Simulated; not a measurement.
# CaS (001) on SrIrO3(001): work function and capacitance, part 2 of 6

How does CaS (001) on SrIrO3(001) act as a gate dielectric or work-function layer?

Plane-wave DFT, LDA, built-in PAW (the session's first sound run).

So far, work function, upper face (eV): step 2 (the bare metal) 6.27.

## (3) Film on the metal, relaxed, 17 atoms, units 1

System of this step: 1 unit of CaS (001) on SrIrO3(001). The cell holds 17 atoms: 3 Sr, 9 O, 3 Ir, 1 Ca and 1 S. Cell: a = 4.023 Å, b = 4.023 Å, c = 31.059 Å, α = 90.0°, β = 90.0°, γ = 90.0°. Regions: metal, 15 atoms (3 Sr, 9 O and 3 Ir); film, 2 atoms (1 Ca and 1 S). Vacuum lies along c.

The structure is relaxed first, because levels and dipoles at a surface follow the positions of the outer atoms.

Contents of input.yaml:

```yaml
crystal:
  lattice:
    - [4.02343758, 0.0, 0.0]
    - [0.0, 4.02343758, 0.0]
    - [0.0, 0.0, 31.05904054]
  atoms:
    - { symbol: Sr, position: [0.0, 0.0, 0.2897707026] }
    - { symbol: O, position: [0.5, 0.5, 0.2897707026] }
    - { symbol: Ir, position: [0.5, 0.5, 0.3524290486] }
    - { symbol: O, position: [0.0, 0.5, 0.3524290486] }
    - { symbol: O, position: [0.5, 0.0, 0.3524290486] }
    - { symbol: Sr, position: [0.0, 0.0, 0.4150873946] }
    - { symbol: O, position: [0.5, 0.5, 0.4150873946] }
    - { symbol: Ir, position: [0.5, 0.5, 0.4777457406] }
    - { symbol: O, position: [0.0, 0.5, 0.4777457406] }
    - { symbol: O, position: [0.5, 0.0, 0.4777457406] }
    - { symbol: Sr, position: [0.0, 0.0, 0.5404040865] }
    - { symbol: O, position: [0.5, 0.5, 0.5404040865] }
    - { symbol: Ir, position: [0.5, 0.5, 0.6030624325] }
    - { symbol: O, position: [0.0, 0.5, 0.6030624325] }
    - { symbol: O, position: [0.5, 0.0, 0.6030624325] }
    - { symbol: Ca, position: [0.5, 0.5, 0.7102292974] }
    - { symbol: S, position: [0.0, 0.0, 0.7102292974] }
kpoints:
  mp_grid: { grid: [8, 8, 1] }
hamiltonian:
  xc: lda
scf:
  occupations: { method: fermi_dirac, width: 0.1 }
  convergence: { dr2_threshold: 1.0e-09 }
efield:
  axis: 3
  dipole_correction: true
  ramp_position: 0.97
  ramp_width: 0.06
relax:
  f_tol: 0.01
  max_steps: 90
  constraints: [{ sites: [0, 1, 2, 3, 4] }]
output:
  write_potential: true
  write_density: true
  volumetric_format: npy
```

On the command line:

```console
$ dft run input.yaml --threads 4 --pin off --max-ram 12288MiB --backend cpu --events-out ev --progress --plain --runs-dir out
```

Numbers of over 12 decimals in the logs are rounded to 6 here.

The log of the run:

```text
[...]
Crystal: 17 atoms, lattice volume = 502.785 Å³
Basis set: ecut = 420 eV, 9823 PW (Γ)
Bands: 93, of which v1, the nominal top of the filled ones, is band 76 counted from 1 (75 counted from 0)
Symmetry: 8 space group operations
[...]
k-points: 15 of 64
[...]
SCF iter   1: F=—  HF=-52964.595184 eV  |F-HF|=—  |Δ(HF+E_count)|=         —  Δρ=2.39e-2  dr2=4.42e1  ethr=1.77e-3  p=-0.269 e·Å  D=-9.68e-2 V/Å  ΔV_dip=3.01 eV  dr2_dipole=1.70e1  V_vac-E_F(+/−)=5.01/2.00 eV  ⟨swp⟩=9.7  Hψ=7367  notcnv=0  defer=49
[...]
SCF iter  17: F=-52964.028063 eV  HF=-52964.028063 eV  |F-HF|=4.58e-10  |Δ(HF+E_count)|=  3.78e-10  Δρ=2.35e-7  dr2=3.41e-10  ethr=1.00e-12  p=-0.278 e·Å  D=-1.00e-1 V/Å  ΔV_dip=3.11 eV  dr2_dipole=8.32e-14  V_vac-E_F(+/−)=4.91/1.80 eV  ⟨swp⟩=8.2  Hψ=8680  notcnv=0
SCF 1 converged in 17 iterations: F = -52964.028063 eV  dr2 = 3.41e-10
[...]
relax step   1: F+E_penalty+E_count = -52964.02806285 eV  Δ(F+E_penalty+E_count) = +0.000e0 eV  max|allowed force component| = 1.892e0 eV/Å  Δτ_max = 0.0000 Å  (17 SCF iters, accepted)
[...]
SCF iter   1: F=—  HF=-52964.445637 eV  |F-HF|=—  |Δ(HF+E_count)|=         —  Δρ=2.32e-2  dr2=2.83e1  ethr=3.10e-3  p=-0.278 e·Å  D=-1.00e-1 V/Å  ΔV_dip=3.11 eV  dr2_dipole=8.42e0  V_vac-E_F(+/−)=4.97/1.86 eV  ⟨swp⟩=5.9  Hψ=4003  notcnv=0  defer=31
[...]
SCF iter  15: F=-52964.171297 eV  HF=-52964.171297 eV  |F-HF|=4.37e-11  |Δ(HF+E_count)|=   1.45e-9  Δρ=2.71e-7  dr2=6.08e-10  ethr=1.00e-12  p=-0.335 e·Å  D=-1.20e-1 V/Å  ΔV_dip=3.74 eV  dr2_dipole=1.51e-14  V_vac-E_F(+/−)=5.52/1.78 eV  ⟨swp⟩=8.9  Hψ=8882  notcnv=0
SCF 2 converged in 15 iterations: F = -52964.171297 eV  dr2 = 6.08e-10
[...]
relax step   2: F+E_penalty+E_count = -52964.17129729 eV  Δ(F+E_penalty+E_count) = -1.432e-1 eV  max|allowed force component| = 1.638e0 eV/Å  Δτ_max = 0.1926 Å  (15 SCF iters, accepted)
SCF iter   1: F=—  HF=-52964.662623 eV  |F-HF|=—  |Δ(HF+E_count)|=         —  Δρ=1.79e-2  dr2=1.42e1  ethr=3.10e-3  p=-0.335 e·Å  D=-1.20e-1 V/Å  ΔV_dip=3.74 eV  dr2_dipole=4.36e0  V_vac-E_F(+/−)=5.56/1.82 eV  ⟨swp⟩=4.7  Hψ=3448  notcnv=0  defer=51
[...]
SCF iter  17: F=-52964.402072 eV  HF=-52964.402072 eV  |F-HF|=6.55e-11  |Δ(HF+E_count)|=  9.17e-10  Δρ=1.89e-7  dr2=2.52e-10  ethr=1.00e-12  p=-0.342 e·Å  D=-1.23e-1 V/Å  ΔV_dip=3.82 eV  dr2_dipole=1.24e-11  V_vac-E_F(+/−)=5.55/1.72 eV  ⟨swp⟩=6.7  Hψ=8961  notcnv=0
SCF 3 converged in 17 iterations: F = -52964.402072 eV  dr2 = 2.52e-10
relax step   3: F+E_penalty+E_count = -52964.40207211 eV  Δ(F+E_penalty+E_count) = -2.308e-1 eV  max|allowed force component| = 1.033e0 eV/Å  Δτ_max = 0.0975 Å  (17 SCF iters, accepted)
[...]
relax step   4: F+E_penalty+E_count = -52964.46251965 eV  Δ(F+E_penalty+E_count) = -6.045e-2 eV  max|allowed force component| = 1.033e0 eV/Å  Δτ_max = 0.1945 Å  (15 SCF iters, accepted)
[...]
relax step   5: F+E_penalty+E_count = -52964.52636498 eV  Δ(F+E_penalty+E_count) = -6.385e-2 eV  max|allowed force component| = 5.748e-1 eV/Å  Δτ_max = 0.1678 Å  (15 SCF iters, accepted)
[...]
relax step   6: F+E_penalty+E_count = -52964.55293611 eV  Δ(F+E_penalty+E_count) = -2.657e-2 eV  max|allowed force component| = 4.229e-1 eV/Å  Δτ_max = 0.0602 Å  (15 SCF iters, accepted)
[...]
relax step   7: F+E_penalty+E_count = -52964.56438499 eV  Δ(F+E_penalty+E_count) = -1.145e-2 eV  max|allowed force component| = 2.225e-1 eV/Å  Δτ_max = 0.1399 Å  (16 SCF iters, accepted)
[...]
relax step   8: F+E_penalty+E_count = -52964.56828188 eV  Δ(F+E_penalty+E_count) = -3.897e-3 eV  max|allowed force component| = 4.451e-2 eV/Å  Δτ_max = 0.0332 Å  (14 SCF iters, accepted)
[...]
relax step   9: F+E_penalty+E_count = -52964.56831824 eV  Δ(F+E_penalty+E_count) = -3.636e-5 eV  max|allowed force component| = 4.441e-2 eV/Å  Δτ_max = 0.0097 Å  (11 SCF iters, accepted)
SCF iter   1: F=—  HF=-52964.567504 eV  |F-HF|=—  |Δ(HF+E_count)|=         —  Δρ=1.57e-4  dr2=4.07e-4  ethr=4.37e-7  p=-0.336 e·Å  D=-1.21e-1 V/Å  ΔV_dip=3.76 eV  dr2_dipole=9.56e-5  V_vac-E_F(+/−)=5.45/1.70 eV  ⟨swp⟩=2.9  Hψ=2655  notcnv=0  defer=79
[...]
SCF iter   9: F=-52964.568354 eV  HF=-52964.568354 eV  |F-HF|=8.44e-10  |Δ(HF+E_count)|=   1.18e-9  Δρ=3.08e-7  dr2=9.13e-10  ethr=1.00e-12  p=-0.336 e·Å  D=-1.21e-1 V/Å  ΔV_dip=3.75 eV  dr2_dipole=3.03e-11  V_vac-E_F(+/−)=5.45/1.70 eV  ⟨swp⟩=7.9  Hψ=9303  notcnv=0
SCF 10 converged in 9 iterations: F = -52964.568354 eV  dr2 = 9.13e-10
relax step  10: F+E_penalty+E_count = -52964.56835362 eV  Δ(F+E_penalty+E_count) = -3.538e-5 eV  max|allowed force component| = 2.872e-3 eV/Å  Δτ_max = 0.0020 Å  (9 SCF iters, accepted)
NSCF: frozen V_eff on 15 k-points
[...]
SCF converged after 9 iterations
Free energy (F): -52964.568354 eV
[...]
Internal energy: -52964.029493 eV  (E = F + TS)
E sigma→0 (E₀):  -52964.298923 eV
Entropy (-TS):   -0.538861 eV (-31.698 meV/atom)
Fermi energy:    3.269510 eV
Dipole field:    D = -0.120879 V/Å  (p = -0.335872 e·Å, saw-weighted, corrected)
Work function:   Φ+ = 5.4503 eV   Φ− = 1.6959 eV
[...]
--- Forces (eV/Å), atoms counted from 1 ---
  atom   1  Sr     0.00000000     0.00000000     2.16072964
  atom   2  O      0.00000000     0.00000000    -1.05210570
  atom   3  Ir     0.00000000     0.00000000     0.02284807
  atom   4  O      0.00000000     0.00000000    -0.56637331
  atom   5  O      0.00000000     0.00000000    -0.56637331
  atom   6  Sr     0.00000000     0.00000000     0.00066903
  atom   7  O      0.00000000     0.00000000    -0.00081864
  atom   8  Ir    -0.00000000     0.00000000     0.00287209
  atom   9  O     -0.00000000     0.00000000    -0.00061233
  atom  10  O     -0.00000000     0.00000000    -0.00061233
  atom  11  Sr    -0.00000000     0.00000000    -0.00080825
  atom  12  O      0.00000000     0.00000000    -0.00279065
  atom  13  Ir    -0.00000000     0.00000000     0.00070874
  atom  14  O      0.00000000     0.00000000     0.00042894
  atom  15  O      0.00000000     0.00000000     0.00042894
  atom  16  Ca     0.00000000     0.00000000     0.00000633
  atom  17  S      0.00000000     0.00000000     0.00082714
  max |Σ_I F_I| component: 9.76e-4 eV/Å
--- Band table (eV; the first three rows and the last of 15) ---
  k-point 0: bands = [... 72 lower, 2.2778, 2.7417, 2.8716, 2.9440, 3.2650, 3.2650, 3.3094, 3.3094, ... 13 higher]
  k-point 1: bands = [... 72 lower, 2.2621, 2.8163, 2.9339, 3.1382, 3.1636, 3.2669, 3.2700, 3.5495, ... 13 higher]
  k-point 2: bands = [... 72 lower, 2.3727, 2.5323, 2.8811, 2.8986, 3.1462, 3.2327, 3.6156, 3.8991, ... 13 higher]
  k-point 14: bands = [... 72 lower, 3.5973, 3.5973, 3.7296, 3.7302, 3.7302, 4.0388, 6.3925, 6.4187, ... 13 higher]
--- Relaxed structure (10 steps of the walk, 10 accepted, 0 SCFs on fresh bases) ---
  F+E_penalty+E_count = -52964.56835362 eV   max|allowed force component| = 2.872e-3 eV/Å
  atoms:
    - { symbol: Sr, position: [0.0, 0.0, 0.2897707026] }
    - { symbol: O, position: [0.5, 0.5, 0.2897707026] }
    - { symbol: Ir, position: [0.5, 0.5, 0.3524290486] }
    - { symbol: O, position: [0.0, 0.5, 0.3524290486] }
    - { symbol: O, position: [0.5, 0.0, 0.3524290486] }
    - { symbol: Sr, position: [0, 0.0, 0.417445] }
    - { symbol: O, position: [0.5, 0.5, 0.413896] }
    - { symbol: Ir, position: [0.5, 0.5, 0.476592] }
    - { symbol: O, position: [0, 0.5, 0.470869] }
    - { symbol: O, position: [0.5, 0.0, 0.470869] }
    - { symbol: Sr, position: [0, 0.0, 0.557628] }
    - { symbol: O, position: [0.5, 0.5, 0.536253] }
    - { symbol: Ir, position: [0.5, 0.5, 0.615501] }
    - { symbol: O, position: [0, 0.5, 0.609938] }
    - { symbol: O, position: [0.5, 0.0, 0.609938] }
    - { symbol: Ca, position: [0.5, 0.5, 0.710315] }
    - { symbol: S, position: [0, 0.0, 0.715834] }
```

It took 4.8 min on 4 threads of Arm Neoverse V1, shared host; peak memory 1.5 GiB.

Relaxation path:

```
step  energy less that of the first step (eV)  largest force component (eV/Å)
   1                                   0.0000                          1.8924
   2                                  -0.1432                          1.6376
   3                                  -0.3740                          1.0327
   4                                  -0.4345                          1.0331
   5                                  -0.4983                          0.5748
   6                                  -0.5249                          0.4229
   7                                  -0.5363                          0.2225
   8                                  -0.5402                          0.0445
   9                                  -0.5403                          0.0444
  10                                  -0.5403                          0.0029
```

The run keeps the 8 symmetry operations that it works with, so distortions that break them were not tested.

The atoms that moved most (Å):

```
atom     dx     dy      dz  length
Sr11  0.000  0.000   0.535   0.535
Ir13  0.000  0.000   0.386   0.386
  O9  0.000  0.000  -0.214   0.214
 O10  0.000  0.000  -0.214   0.214
 O14  0.000  0.000   0.214   0.214
 O15  0.000  0.000   0.214   0.214
 S17  0.000  0.000   0.174   0.174
 O12  0.000  0.000  -0.129   0.129
```

Final coordinates:

```cif
data_structure
_symmetry_space_group_name_H-M 'P 1'
_symmetry_Int_Tables_number 1
_cell_length_a 4.0234
_cell_length_b 4.0234
_cell_length_c 31.0590
_cell_angle_alpha 90.000
_cell_angle_beta 90.000
_cell_angle_gamma 90.000
_cell_volume 502.79
loop_
_atom_site_label
_atom_site_type_symbol
_atom_site_fract_x
_atom_site_fract_y
_atom_site_fract_z
_atom_site_occupancy
Sr1 Sr 0.00000 0.00000 0.28977 1
O2 O 0.50000 0.50000 0.28977 1
Ir3 Ir 0.50000 0.50000 0.35243 1
O4 O 0.00000 0.50000 0.35243 1
O5 O 0.50000 0.00000 0.35243 1
Sr6 Sr 0.00000 0.00000 0.41744 1
O7 O 0.50000 0.50000 0.41390 1
Ir8 Ir 0.50000 0.50000 0.47659 1
O9 O 0.00000 0.50000 0.47087 1
O10 O 0.50000 0.00000 0.47087 1
Sr11 Sr 0.00000 0.00000 0.55763 1
O12 O 0.50000 0.50000 0.53625 1
Ir13 Ir 0.50000 0.50000 0.61550 1
O14 O 0.00000 0.50000 0.60994 1
O15 O 0.50000 0.00000 0.60994 1
Ca16 Ca 0.50000 0.50000 0.71032 1
S17 S 0.00000 0.00000 0.71583 1
```

Numbers from this step:

```
energy at zero smearing        : -52964.2989 eV
work function, upper face      : 5.450 eV
work function, lower face      : 1.696 eV
dipole along the normal        : -0.3359 e·Å
step between the vacuum levels : 3.754 eV
```

Running mean over 3.892 and then 2.845 Å of the planar mean; the ramp of the sawtooth is left out. Electron's electrostatic potential energy less the Fermi level against z:

```
z (Å)  electron's electrostatic potential energy less the Fermi level (eV)
  3.5                                                                 1.70
  4.0                                                                 1.68
  4.5                                                                 1.66
  5.0                                                                 1.61
  5.5                                                                 1.41
  6.0                                                                0.848
  6.5                                                               0.0233
  7.0                                                               -0.891
  7.5                                                                -1.97
  8.0                                                                -3.35
  8.5                                                                -4.74
  9.0                                                                -5.79
  9.5                                                                -6.61
 10.0                                                                -7.32
 10.5                                                                -7.79
 11.0                                                                -7.94
 11.5                                                                -8.00
 12.0                                                                -8.01
 12.5                                                                -8.00
 13.0                                                                -7.94
 13.5                                                                -7.74
 14.0                                                                -7.39
 14.5                                                                -7.10
 15.0                                                                -6.89
 15.5                                                                -6.58
 16.0                                                                -6.37
 16.5                                                                -6.47
 17.0                                                                -6.63
 17.5                                                                -6.48
 18.0                                                                -6.09
 18.5                                                                -5.60
 19.0                                                                -5.09
 19.5                                                                -4.47
 20.0                                                                -3.64
 20.5                                                                -2.80
 21.0                                                                -2.20
 21.5                                                                -1.71
 22.0                                                                -1.05
 22.5                                                               -0.281
 23.0                                                                0.501
 23.5                                                                 1.39
 24.0                                                                 2.35
 24.5                                                                 3.34
 25.0                                                                 4.25
 25.5                                                                 4.94
 26.0                                                                 5.29
 26.5                                                                 5.41
 27.0                                                                 5.44
 27.5                                                                 5.43
```

The relaxation took 10 steps and lowered the energy by 0.54 eV; the largest force on the free atoms ends at 0.0029 eV/Å.

The work function is now 5.45 eV, -0.82 eV from the bare metal.

## (4) Atoms held, 17 atoms, units 1, field 0.1 V/Å

A sawtooth potential applies the field, turning back in the middle of the vacuum. With the dipole correction the typed value is the field outside the slab. The induced dipole is small, so the SCF threshold is tight.

Contents of input.yaml:

```yaml
crystal:
  lattice:
    - [4.02343758, 0.0, 0.0]
    - [0.0, 4.02343758, 0.0]
    - [0.0, 0.0, 31.05904054]
  atoms:
    - { symbol: Sr, position: [0.0, 0.0, 0.2897707026] }
    - { symbol: O, position: [0.5, 0.5, 0.2897707026] }
    - { symbol: Ir, position: [0.5, 0.5, 0.3524290486] }
    - { symbol: O, position: [0.0, 0.5, 0.3524290486] }
    - { symbol: O, position: [0.5, 0.0, 0.3524290486] }
    - { symbol: Sr, position: [0.0, 0.0, 0.4174445603] }
    - { symbol: O, position: [0.5, 0.5, 0.4138957813] }
    - { symbol: Ir, position: [0.5, 0.5, 0.4765915533] }
    - { symbol: O, position: [0.0, 0.5, 0.4708692586] }
    - { symbol: O, position: [0.5, 0.0, 0.4708692586] }
    - { symbol: Sr, position: [0.0, 0.0, 0.5576279238] }
    - { symbol: O, position: [0.5, 0.5, 0.5362528883] }
    - { symbol: Ir, position: [0.5, 0.5, 0.6155012964] }
    - { symbol: O, position: [0.0, 0.5, 0.6099379164] }
    - { symbol: O, position: [0.5, 0.0, 0.6099379164] }
    - { symbol: Ca, position: [0.5, 0.5, 0.7103153573] }
    - { symbol: S, position: [0.0, 0.0, 0.71583358] }
kpoints:
  mp_grid: { grid: [8, 8, 1] }
hamiltonian:
  xc: lda
scf:
  occupations: { method: fermi_dirac, width: 0.1 }
  convergence: { dr2_threshold: 1.0e-10 }
efield:
  axis: 3
  dipole_correction: true
  ramp_position: 0.97
  ramp_width: 0.06
  amplitude: 0.1
output:
  write_potential: true
  write_density: true
  volumetric_format: npy
```

The log of the run:

```text
[...]
Crystal: 17 atoms, lattice volume = 502.785 Å³
Basis set: ecut = 420 eV, 9823 PW (Γ)
Bands: 93, of which v1, the nominal top of the filled ones, is band 76 counted from 1 (75 counted from 0)
Symmetry: 8 space group operations
[...]
k-points: 15 of 64
[...]
SCF iter   1: F=—  HF=-52977.893492 eV  |F-HF|=—  |Δ(HF+E_count)|=         —  Δρ=9.77e-2  dr2=7.61e1  ethr=3.10e-3  p=0.148 e·Å  D=5.33e-2 V/Å  ΔV_dip=-1.65 eV  dr2_dipole=1.18e1  V_vac-E_F(+/−)=8.21/7.01 eV  ⟨swp⟩=9.5  Hψ=6965  notcnv=0  defer=71
[...]
SCF iter  25: F=-52964.542720 eV  HF=-52964.542720 eV  |F-HF|=1.46e-10  |Δ(HF+E_count)|=  5.82e-11  Δρ=6.62e-8  dr2=3.85e-11  ethr=1.00e-12  p=-0.175 e·Å  D=-6.30e-2 V/Å  ΔV_dip=1.96 eV  dr2_dipole=2.05e-12  V_vac-E_F(+/−)=6.04/1.23 eV  ⟨swp⟩=20.0  Hψ=6010  notcnv=0
SCF 1 converged in 25 iterations: F = -52964.542720 eV  dr2 = 3.85e-11
[...]
SCF converged after 25 iterations
Free energy (F): -52964.542720 eV
[...]
Internal energy: -52963.999757 eV  (E = F + TS)
E sigma→0 (E₀):  -52964.271238 eV
Entropy (-TS):   -0.542963 eV (-31.939 meV/atom)
Fermi energy:    3.228927 eV
Dipole field:    D = -0.062981 V/Å  (p = -0.174998 e·Å, saw-weighted, corrected)
Work function:   not extracted (applied field tilts the vacuum); planar V_es + V_field profile in the machine report
[...]
--- Band table (eV; the first three rows and the last of 15) ---
  k-point 0: bands = [... 72 lower, 2.2386, 2.7007, 2.8406, 2.9034, 3.2252, 3.2252, 3.2700, 3.2700, ... 13 higher]
  k-point 1: bands = [... 72 lower, 2.2229, 2.7831, 2.8975, 3.0970, 3.1247, 3.2246, 3.2297, 3.5089, ... 13 higher]
  k-point 2: bands = [... 72 lower, 2.3322, 2.4921, 2.8478, 2.8599, 3.1053, 3.1923, 3.5702, 3.8583, ... 13 higher]
  k-point 14: bands = [... 72 lower, 3.5568, 3.5568, 3.6891, 3.6898, 3.6898, 3.9982, 6.3518, 6.3657, ... 13 higher]
```

Wall time 68 s (4 threads); peak memory 1.6 GiB; 4.4 min of CPU time.

The column dr2 measures how far the density is from self-consistency, as an energy; F and HF (Harris–Foulkes) agree once it is small.

This step gave:

| Quantity | Value |
| --- | --- |
| energy at zero smearing | -52964.2712 eV |
| dipole along the normal | -0.1750 e·Å |

The dipole is -0.175 e·Å.

(Part 2 of 6 ends here.)

[Logs are printed without paths, hosts, clocks, repeated set-up lines and the standing remarks that a program may print on its own settings, such as how far it seeks lower states.]

[Hosts, paths, dates, database ids (printed as entryN), source tags and the programs' standing remarks are cut or masked in the printed files.]

[Maps of the electrostatic potential energy from the program leave out the sawtooth potential of an applied field or a dipole correction, so their vacuum need not be flat; planar profiles and work functions include it.]
